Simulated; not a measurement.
# What other settings do to the phonons of SbP (model cell, started as rocksalt type), part 2 of 2

Which inputs matter for the phonons of SbP (model cell, started as rocksalt type), and which break the run?

DFT PBEsol, scalar-relativistic, plane waves, norm-conserving pseudopotentials.

So far, highest frequency on the path or at a solved wavevector (cm⁻¹): step 3 (phonons on a q mesh) 278.

The structure was built from a prototype and need not be the compound's stable phase.

### 5. Test: Gaussian smearing 0.3 eV

The change under test: Gaussian smearing 0.3 eV. Smearing changes how the states near the Fermi level or the gap screen a displacement. Against the base run the input also has a 2×2×2 q mesh.

input.yaml

```yaml
crystal:
  lattice:
    - [0.0, 2.7784949752, 2.7784949752]
    - [2.7784949752, 0.0, 2.7784949752]
    - [2.7784949752, 2.7784949752, 0.0]
  atoms:
    - { symbol: Sb, position: [0.0, 0.0, 0.0] }
    - { symbol: P, position: [0.5, 0.5, 0.5] }
kpoints:
  mp_grid: { grid: [12, 12, 12] }
hamiltonian:
  xc: pbesol
  pseudopotentials: { kind: nc }
scf:
  occupations: { method: gaussian, width: 0.3 }
output:
  eigenvalues: true
phonons:
  method: dfpt
  qmesh: [2, 2, 2]
  temperatures: { t_max: 1000, t_step: 50 }
  qpath:
    path:
      - [[0.0, 0.0, 0.0], [0.5, 0.0, 0.5], [0.625, 0.25, 0.625]]
      - [[0.375, 0.375, 0.75], [0.0, 0.0, 0.0], [0.5, 0.5, 0.5], [0.5, 0.25, 0.75], [0.5, 0.0, 0.5]]
    npoints: 10
```

Started as:

```console
$ dft run input.yaml --threads 4 --pin off --max-ram 7168MiB --backend cpu --events-out ev --progress --plain --runs-dir out
```

Numbers of over 12 decimals in the logs are rounded to 6 here.

What it wrote:

```text
Engine: dft, aarch64-unknown-linux-gnu
Pseudopotentials: kind: nc
Pseudopotential: Sb, nc, valence charge 15, recommended cutoff 1088.45545 eV (normal), Sb.nc.paw (PseudoDojo's, or run here from an input of PseudoDojo's: the run reads no file of this project's for it)
Pseudopotential: P, nc, valence charge 5, recommended cutoff 598.650497 eV (normal), P.nc.paw (PseudoDojo's, or run here from an input of PseudoDojo's: the run reads no file of this project's for it)
Functional definition: PBEsol
  exchange = pbesol_x
  correlation = pbesol_c
Crystal: 2 atoms, lattice volume = 42.900 Å³
Basis set: ecut = 1088.45545 eV, 3479 PW (Γ), exchange–correlation on 90×90×90 points (8 copies of the dense FFT grid, shifted against one another)
Bands: 14, of which v1, the nominal top of the filled ones, is band 10 counted from 1 (9 counted from 0)
Symmetry: 48 space group operations
k-points: 72 of 1728
Non-local potential: Sb, projectors of the file, l = 0: 2, l = 1: 2, l = 2: 2, l = 3: 2
Non-local potential: P, projectors of the file, l = 0: 2, l = 1: 2, l = 2: 2
Initial density: superposition of atomic densities (chi_scale 0.1, normalization cell, long waves kept (reshape's long-wave potential 0.00 eV rms))
Initial wavefunctions: pseudopotential atomic-orbital guess
Functional: x = pbesol(κ = 0.804, μ = 0.123457), c = pbesol(β = 0.046)
SCF iter   1: F=—  HF=-2658.076601 eV  |F-HF|=—  |Δ(HF+E_count)|=         —  Δρ=2.54e-2  dr2=4.47e-1  ethr=3.10e-3  ⟨swp⟩=6.0  Hψ=5885  notcnv=0
preconditioner: auto → Kerker (q_TF=auto, 2.402 Å⁻¹)  [metal: Δε(μ)=0.011 eV  Ē_g=9.716 eV  σ=0.300 eV  W_gap=0.02  n_scr=14 (ndim 8)  ℏωp=17.9 eV  f_vac=0.000  D(μ)=0.59/eV (n_scr^D=0)]
SCF iter   2: F=—  HF=-2657.989856 eV  |F-HF|=—  |Δ(HF+E_count)|=   8.67e-2  Δρ=1.42e-2  dr2=1.18e-1  ethr=2.24e-3  ⟨swp⟩=1.0  Hψ=1585  notcnv=0
SCF iter   3: F=—  HF=-2657.964338 eV  |F-HF|=—  |Δ(HF+E_count)|=   2.55e-2  Δρ=2.73e-3  dr2=2.53e-3  ethr=5.89e-4  ⟨swp⟩=1.9  Hψ=1148  notcnv=0
SCF iter   4: F=—  HF=-2657.964978 eV  |F-HF|=—  |Δ(HF+E_count)|=   6.41e-4  Δρ=4.40e-4  dr2=1.14e-4  ethr=1.27e-5  ⟨swp⟩=2.1  Hψ=1365  notcnv=0
SCF iter   5: F=—  HF=-2657.965007 eV  |F-HF|=—  |Δ(HF+E_count)|=   2.84e-5  Δρ=1.28e-4  dr2=6.23e-6  ethr=5.68e-7  ⟨swp⟩=2.3  Hψ=1469  notcnv=0
SCF iter   6: F=—  HF=-2657.965018 eV  |F-HF|=—  |Δ(HF+E_count)|=   1.10e-5  Δρ=2.24e-5  dr2=1.94e-7  ethr=3.11e-8  ⟨swp⟩=2.5  Hψ=1380  notcnv=0
SCF iter   7: F=—  HF=-2657.965039 eV  |F-HF|=—  |Δ(HF+E_count)|=   2.10e-5  Δρ=2.43e-6  dr2=1.62e-9  ethr=9.68e-10  ⟨swp⟩=2.1  Hψ=1380  notcnv=0
SCF iter   8: F=—  HF=-2657.965039 eV  |F-HF|=—  |Δ(HF+E_count)|=  4.14e-10  Δρ=3.44e-7  dr2=2.73e-11  ethr=8.08e-12  ⟨swp⟩=2.4  Hψ=1771  notcnv=0
SCF iter   9: F=-2657.965039 eV  HF=-2657.965039 eV  |F-HF|=4.55e-13  |Δ(HF+E_count)|=  2.86e-11  Δρ=5.18e-8  dr2=7.30e-13  ethr=1.00e-12  ⟨swp⟩=7.0  Hψ=5191  notcnv=0
SCF 1 converged in 9 iterations: F = -2657.965039 eV  dr2 = 7.30e-13
[...]
eigensolver tolerance schedule: the retry pair's looser diagonalisation over-reported the residual by 489219.82 of it (diagonalisation noise at an unbounded share of the residual, at the tolerance the schedule requests for it); recorded, not acted on — ethr = c·dr2/N_el stays at c = 1.0e-1
[...]
SCF 2 converged in 3 iterations: F = -2657.965039 eV  dr2 = 1.43e-12
phonons: the bands overlap, so this run is a metal and interpolates without the dipole-dipole term. If the crystal is really an insulator or semiconductor, its LO-TO splitting is missing
NSCF: frozen V_eff on 72 k-points
WARN: eigensolver did not converge in 8 slots of this pass, the one above among them; of largest residual over every band (k=1): 1 band(s) unlocked (lowest unlocked band 13, counted from 0; max residual 5.37e-4 eV among the unlocked bands, 5.37e-4 eV over every band); of lowest unlocked band (k=1): band 13
NSCF: frozen V_eff on 163 k-points
DFPT response loops at q = (0, 0, 0) (fractional): preconditioner auto → Kerker (q_TF=auto, 2.402 Å⁻¹) (partly filled bands, converged f_vac=0.000); β = 1.00, the filter's whole step (`scf.mixing.beta` (0.50) is not read by the response loops under this deck's `scf.mixing.preconditioner`; to damp them name `kerker` or `kerker_dos`, under which they read `scf.mixing.beta`, and type it under 1.00, their step now; both keys bind the ground state too); Broyden in place of MSR1
NSCF: frozen V_eff on 952 k-points
DFPT response loops at q = (0, 0, -0.5) (fractional): mixed as the last ones told, above
NSCF: frozen V_eff on 560 k-points
DFPT response loops at q = (0, -0.5, -0.5) (fractional): mixed as the last ones told, above
```

Wall time 73 s (4 threads of Arm Neoverse V2, shared host); peak memory 2.3 GiB.

The run was cut off at the time limit after its SCF cycle had converged; no result of it is taken.

### 6. Outcome

| Property | Result |
| --- | --- |
| highest optical mode at the zone centre (no LO-TO term), base | -172 cm⁻¹ |
| lowest optical zone-centre mode, base | -172 cm⁻¹ |

With a larger cell the run was stopped at its time limit after 73 s, which says nothing on the setting. With Gaussian smearing 0.3 eV the run was stopped at its time limit after 73 s, which says nothing on the setting. The base run itself has imaginary modes: it ran to its end, but the structure is not a minimum. With no gap, or one that is small against the smearing, the frequencies hang on the k mesh and the smearing, most of all near Kohn anomalies. Spin-orbit coupling is left out, which can matter for the heavy elements here. A phonon run warned that its eigensolver left some bands unconverged in a pass. The starting cell was built on a prototype and not taken from a measurement, so the phase need not exist. These are harmonic frequencies at zero temperature: anharmonic shifts, linewidths and thermal expansion are left out.

[Logs are printed without paths, hosts, clocks, repeated set-up lines and the standing remarks that a program may print on its own settings, such as how far it seeks lower states.]

[Hosts, paths, dates, database ids (printed as entryN), source tags and the programs' standing remarks are cut or masked in the printed files.]
